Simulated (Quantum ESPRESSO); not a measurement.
# 1T-BiTeBr, 2 layers, AA stacking, stepped through the field along the normal, part 2 of 4

What law, if any, do the results for 1T-BiTeBr, 2 layers, AA stacking follow against the field along the normal?

Quantum ESPRESSO 7.5; plane-wave DFT, PBE, GBRV ultrasoft pseudopotentials.

So far. Step 2 (Variable-cell relaxation of the reference):  The last row is no step: it is a fresh SCF in the final cell with a new plane-wave basis, -0 meV from the row before.

## (3) Ground state, 0 V/Å

The self-consistent run of this member.

Level of this step: plane-wave DFT, PBE, GBRV ultrasoft pseudopotentials (Quantum ESPRESSO 7.5).

Input file m0.scf.in:

```
&control
  prefix = 'm0.scf'
  outdir = './out'
  pseudo_dir = './pseudo'
  calculation = 'scf'
  tprnfor = .true.
  tefield = .true.
  dipfield = .true.
/
&system
  ibrav = 0
  nat = 6
  ntyp = 3
  ecutwfc = 40
  ecutrho = 200
  occupations = 'smearing'
  smearing = 'fd'
  degauss = 0.002
  edir = 3
  emaxpos = 0.97
  eopreg = 0.04
  eamp = 0.0
  nbnd = 34
/
&electrons
  conv_thr = 1e-09
  mixing_beta = 0.4
  electron_maxstep = 120
  mixing_mode = 'plain'
/
ATOMIC_SPECIES
  Br  79.9040  br_pbe_v1.4.uspp.F.UPF
  Bi  208.9804  bi_pbe_v1.uspp.F.UPF
  Te  127.6000  te_pbe_v1.uspp.F.UPF
CELL_PARAMETERS angstrom
  4.28002683500000 0.00000000000000 0.00000000000000
  -2.14001341800000 3.70661196800000 0.00000000000000
  0.00000000000000 0.00000000000000 26.42164620000000
ATOMIC_POSITIONS crystal
  Br  0.666666666700 0.333333333300 0.306042879300
  Bi  0.000000000000 0.000000000000 0.375668389800
  Te  0.333333333300 0.666666666700 0.442380237500
  Br  0.666666666700 0.333333333300 0.554405145800
  Bi  0.000000000000 0.000000000000 0.623941618000
  Te  0.333333333300 0.666666666700 0.690651803800
K_POINTS automatic
  6 6 1 0 0 0
```

The run is started by

```
$ OMP_NUM_THREADS=1 mpirun -n 4 pw.x -nk 2 -in m0.scf.in > m0.scf.out
```

Log:

```text
[banner, memory and clock lines left out]
Program PWSCF v.7.5 starts
[citation notice left out]

[...]
bravais-lattice index     =            0
     lattice parameter (alat)  =       8.0881  a.u.
     unit-cell volume          =    2828.6557 (a.u.)^3
     number of atoms/cell      =            6
     number of atomic types    =            3
     number of electrons       =        56.00
     number of Kohn-Sham states=           34
     kinetic-energy cutoff     =      40.0000  Ry
     charge density cutoff     =     200.0000  Ry
     scf convergence threshold =      1.0E-09
     mixing beta               =       0.4000
     number of iterations used =            8  plain     mixing
     Exchange-correlation= SLA  PW   PBE  PBE
                           (   1   4   3   4   0   0   0)

[...]
PseudoPot. # 1 for Br read from file:
     ./pseudo/br_pbe_v1.4.uspp.F.UPF
     Pseudo is Ultrasoft + core correction, Zval =  7.0
     Generated by new atomic code, or converted to UPF format
     Using radial grid of  879 points,  6 beta functions with:
                l(1) =   0
                l(2) =   0
                l(3) =   1
                l(4) =   1
                l(5) =   2
                l(6) =   2
     Q(r) pseudized with  8 coefficients,  rinner =    1.100   1.100   1.100
                                                       1.100   1.100

     PseudoPot. # 2 for Bi read from file:
     ./pseudo/bi_pbe_v1.uspp.F.UPF
     Pseudo is Ultrasoft + core correction, Zval = 15.0
     Generated by new atomic code, or converted to UPF format
     Using radial grid of  899 points,  6 beta functions with:
                l(1) =   0
                l(2) =   0
                l(3) =   1
                l(4) =   1
                l(5) =   2
                l(6) =   2
     Q(r) pseudized with  6 coefficients,  rinner =    1.000   1.000   1.000
                                                       1.000   1.000

     PseudoPot. # 3 for Te read from file:
     ./pseudo/te_pbe_v1.uspp.F.UPF
     Pseudo is Ultrasoft + core correction, Zval =  6.0
     Generated by new atomic code, or converted to UPF format
     Using radial grid of  891 points,  5 beta functions with:
                l(1) =   0
                l(2) =   0
                l(3) =   1
                l(4) =   1
                l(5) =   2
     Q(r) pseudized with  6 coefficients,  rinner =    1.800   1.800   1.800
                                                       1.800   1.800

     atomic species   valence    mass     pseudopotential
     Br                7.00    79.90400     Br( 1.00)
     Bi               15.00   208.98040     Bi( 1.00)
     Te                6.00   127.60000     Te( 1.00)

     No symmetry found

[...]
number of k points=    20  Fermi-Dirac smearing, width (Ry)=  0.0020
[...]
Dense  grid:   135165 G-vectors     FFT dimensions: (  40,  40, 225)

     Smooth grid:    96645 G-vectors     FFT dimensions: (  36,  36, 216)

     Check: negative core charge=   -0.000003

     Initial potential from superposition of free atoms

     starting charge      53.9994, renormalised to      56.0000

     negative rho (up, down):  9.288E-02 0.000E+00

     Adding external electric field

     Computed dipole along edir(3) :
        Dipole                0.3225 Ry au,          0.8197 Debye
        Dipole field          0.0014 Ry au,

        Potential amp.       -0.1373 Ry
        Total length         47.9325 bohr

     Starting wfcs are   34 randomized atomic wfcs

     per-process dynamical memory:    89.0 Mb

     Self-consistent Calculation

     iteration #  1     ecut=    40.00 Ry     beta= 0.40
     Davidson diagonalization with overlap
     ethr =  1.00E-02,  avg # of iterations =  2.1

     negative rho (up, down):  8.798E-02 0.000E+00

     Adding external electric field

     Computed dipole along edir(3) :
        Dipole               -0.9625 Ry au,         -2.4464 Debye
        Dipole field         -0.0043 Ry au,

        Potential amp.        0.4099 Ry
        Total length         47.9325 bohr

     total energy              =    -517.25102624 Ry
     estimated scf accuracy    <       0.74689953 Ry

     iteration #  2     ecut=    40.00 Ry     beta= 0.40
[...]
negative rho (up, down):  8.829E-02 0.000E+00

[...]
Dipole                0.7820 Ry au,          1.9876 Debye
[...]
total energy              =    -516.69322136 Ry
     estimated scf accuracy    <       8.87707674 Ry

     iteration #  3     ecut=    40.00 Ry     beta= 0.40
[...]
negative rho (up, down):  8.913E-02 0.000E+00

[...]
Dipole                0.1948 Ry au,          0.4951 Debye
[...]
total energy              =    -516.93577833 Ry
     estimated scf accuracy    <      11.52252062 Ry

     iteration #  4     ecut=    40.00 Ry     beta= 0.40
[...]
negative rho (up, down):  8.903E-02 0.000E+00

[...]
Dipole                0.0628 Ry au,          0.1597 Debye
[...]
total energy              =    -517.44008299 Ry
     estimated scf accuracy    <       0.10170637 Ry

     iteration #  5     ecut=    40.00 Ry     beta= 0.40
[...]
negative rho (up, down):  8.909E-02 0.000E+00

[...]
Dipole                0.0544 Ry au,          0.1382 Debye
[...]
total energy              =    -517.44555328 Ry
     estimated scf accuracy    <       0.11623961 Ry

     iteration #  6     ecut=    40.00 Ry     beta= 0.40
[...]
negative rho (up, down):  8.926E-02 0.000E+00

[...]
Dipole                0.1056 Ry au,          0.2685 Debye
[...]
total energy              =    -517.45487349 Ry
     estimated scf accuracy    <       0.03146221 Ry

[...]
iteration # 16     ecut=    40.00 Ry     beta= 0.40
[...]
negative rho (up, down):  8.958E-02 0.000E+00

[...]
Dipole                0.2570 Ry au,          0.6533 Debye
[...]
total energy              =    -517.45273833 Ry
     estimated scf accuracy    <       0.00000040 Ry

     iteration # 17     ecut=    40.00 Ry     beta= 0.40
[...]
negative rho (up, down):  8.958E-02 0.000E+00

[...]
Dipole                0.2572 Ry au,          0.6537 Debye
[...]
total energy              =    -517.45273837 Ry
     estimated scf accuracy    <       0.00000004 Ry

     iteration # 18     ecut=    40.00 Ry     beta= 0.40
[...]
negative rho (up, down):  8.958E-02 0.000E+00

[...]
Dipole                0.2572 Ry au,          0.6537 Debye
[...]
total energy              =    -517.45273838 Ry
     estimated scf accuracy    <          2.9E-09 Ry

     iteration # 19     ecut=    40.00 Ry     beta= 0.40
[...]
negative rho (up, down):  8.958E-02 0.000E+00

[...]
Dipole                0.2570 Ry au,          0.6533 Debye
[...]
End of self-consistent calculation

          k = 0.0000 0.0000 0.0000 ( 12107 PWs)   bands (ev):

   -23.2759 -23.2759 -23.2659 -23.2597 -23.2597 -22.5451 -22.5451 -22.5385
   -22.5311 -22.5311 -15.1123 -14.2722 -12.5756 -11.8442  -8.9158  -8.1905
    -2.8975  -2.5149  -2.5149  -1.8642  -1.6731  -1.6731  -1.3857  -1.1190
    -1.1190  -0.4024  -0.4024  -0.3582   0.8574   1.5625   1.6988   1.6988
     2.4421   2.4421

          k = 0.0000 0.1925 0.0000 ( 12038 PWs)   bands (ev):

   -23.2777 -23.2713 -23.2635 -23.2624 -23.2601 -22.5470 -22.5406 -22.5358
   -22.5338 -22.5315 -15.0217 -14.1802 -12.3896 -11.6617  -9.0829  -8.3661
    -3.4238  -2.9070  -2.7546  -2.5250  -2.1237  -1.9866  -1.9242  -1.3315
    -1.1658  -0.9187  -0.5896  -0.2117   1.3103   2.0656   2.0673   2.2101
     2.8125   2.9640

[...]
the Fermi energy is     0.3449 ev

!    total energy              =    -517.45273838 Ry
     estimated scf accuracy    <          9.7E-10 Ry
     smearing contrib. (-TS)   =      -0.00000000 Ry
     internal energy E=F+TS    =    -517.45273838 Ry

     The total energy is F=E-TS. E is the sum of the following terms:
     one-electron contribution =   -1827.05119384 Ry
     hartree contribution      =     928.69834542 Ry
     xc contribution           =    -210.31542462 Ry
     ewald contribution        =     591.21524121 Ry
     electric field correction =       0.00029346 Ry

     convergence has been achieved in  19 iterations

     negative rho (up, down):  8.958E-02 0.000E+00

     Forces acting on atoms (cartesian axes, Ry/au):

     atom    1 type  1   force =     0.00000007    0.00000001   -0.00250466
     atom    2 type  2   force =     0.00000003   -0.00000014   -0.00317214
     atom    3 type  3   force =    -0.00000001    0.00000003   -0.00032077
     atom    4 type  1   force =    -0.00000002    0.00000001    0.00103414
     atom    5 type  2   force =    -0.00000009    0.00000008    0.00113799
     atom    6 type  3   force =     0.00000003    0.00000001    0.00382544

     Total force =     0.005782     Total SCF correction =     0.000099

[...]
```

Wall time 96 s (4 MPI ranks of Arm Neoverse V1, shared host); peak memory 0.89 GiB; 6.4 min of CPU time.

Numbers from this step:

| Quantity | Value |
| --- | --- |
| free energy | -7040.3032 eV |
| Fermi energy | 0.3449 eV |
| dipole along the normal | 0.1360 e·Å |
| valence top, on the run's zero | -0.2117 eV |
| conduction bottom, on the run's zero | 0.8574 eV |
| gap by band count | 1.069 eV |

## (4) Potential by pp.x, 0 V/Å

plot_num = 11 writes the bare and Hartree potential, from which vacuum levels or, in a crystal, the mean potential are read.

Input file m0.pot.in:

```
&inputpp
  prefix = 'm0.scf'
  outdir = './out'
  filplot = 'm0.pot.dat'
  plot_num = 11
/
```

The run is started by

```
$ OMP_NUM_THREADS=1 mpirun -n 4 pp.x -in m0.pot.in > m0.pot.out
```

Log:

```text
[banner, memory and clock lines left out]
Program POST-PROC v.7.5 starts

          URL

     ./out/m0.scf.save/

     IMPORTANT: XC functional enforced from input :
     Exchange-correlation= PBE
                           (   1   4   3   4   0   0   0)
     Any further DFT definition will be discarded
     Please, verify this is what you really want

     Check: negative core charge=   -0.000003

     negative rho (up, down):  8.958E-02 0.000E+00

     Adding external electric field

     Computed dipole along edir(3) :
        Dipole                0.2570 Ry au,          0.6533 Debye
        Dipole field          0.0011 Ry au,

        Potential amp.       -0.1095 Ry
        Total length         47.9325 bohr

     Calling punch_plot, plot_num =  11

     Adding external electric field

     Computed dipole along edir(3) :
        Dipole                0.2570 Ry au,          0.6533 Debye
        Dipole field          0.0011 Ry au,

        Potential amp.       -0.1095 Ry
        Total length         47.9325 bohr

     Writing data to file  m0.pot.dat
     Message from routine chdens:
     namelist plot not found or invalid, exiting
```

The job ended after 1.4 s (4 MPI ranks; peak memory 0.14 GiB).

Numbers from this step:

* slope of the potential above: 1.29e-4 eV/Å
* upper vacuum line continued to the top atoms, over the valence top: 4.999 eV
* slope of the potential below: 1.71e-5 eV/Å
* lower vacuum line continued to the bottom atoms, over the valence top: 6.551 eV
* vacuum level at the upper face over the valence top of the mesh: 4.999 eV
* vacuum level at the lower face over the valence top of the mesh: 6.551 eV

Electrostatic potential energy of an electron, with the sawtooth; zero at the highest filled level of the SCF mesh. The potential energy, planar mean by z:

| z (Å) | potential energy, planar mean (eV) |
| --- | --- |
| 0 | 6.16 |
| 1 | 6.55 |
| 2 | 6.55 |
| 3 | 6.55 |
| 4 | 6.55 |
| 5 | 6.55 |
| 6 | 6.50 |
| 7 | 5.39 |
| 8 | 7.82 |
| 9 | -0.325 |
| 10 | -11.4 |
| 11 | 2.43 |
| 12 | 13.7 |
| 13 | 4.37 |
| 14 | 1.48 |
| 15 | 1.94 |
| 16 | -6.97 |
| 17 | -7.27 |
| 18 | 13.4 |
| 19 | 3.56 |
| 20 | 4.66 |
| 21 | 4.98 |
| 22 | 5.00 |
| 23 | 5.00 |
| 24 | 5.00 |
| 25 | 5.00 |
| 26 | 5.54 |

(Part 2 of 4 ends here.)

[Logs are printed without paths, hosts, clocks, repeated set-up lines and the standing remarks that a program may print on its own settings, such as how far it seeks lower states.]

[Hosts, paths, dates, database ids (printed as entryN), source tags and the programs' standing remarks are cut or masked in the printed files.]

[Maps of the electrostatic potential energy from the unnamed code leave out the sawtooth potential of an applied field or a dipole correction, so their vacuum need not be flat; planar profiles and work functions include it.]
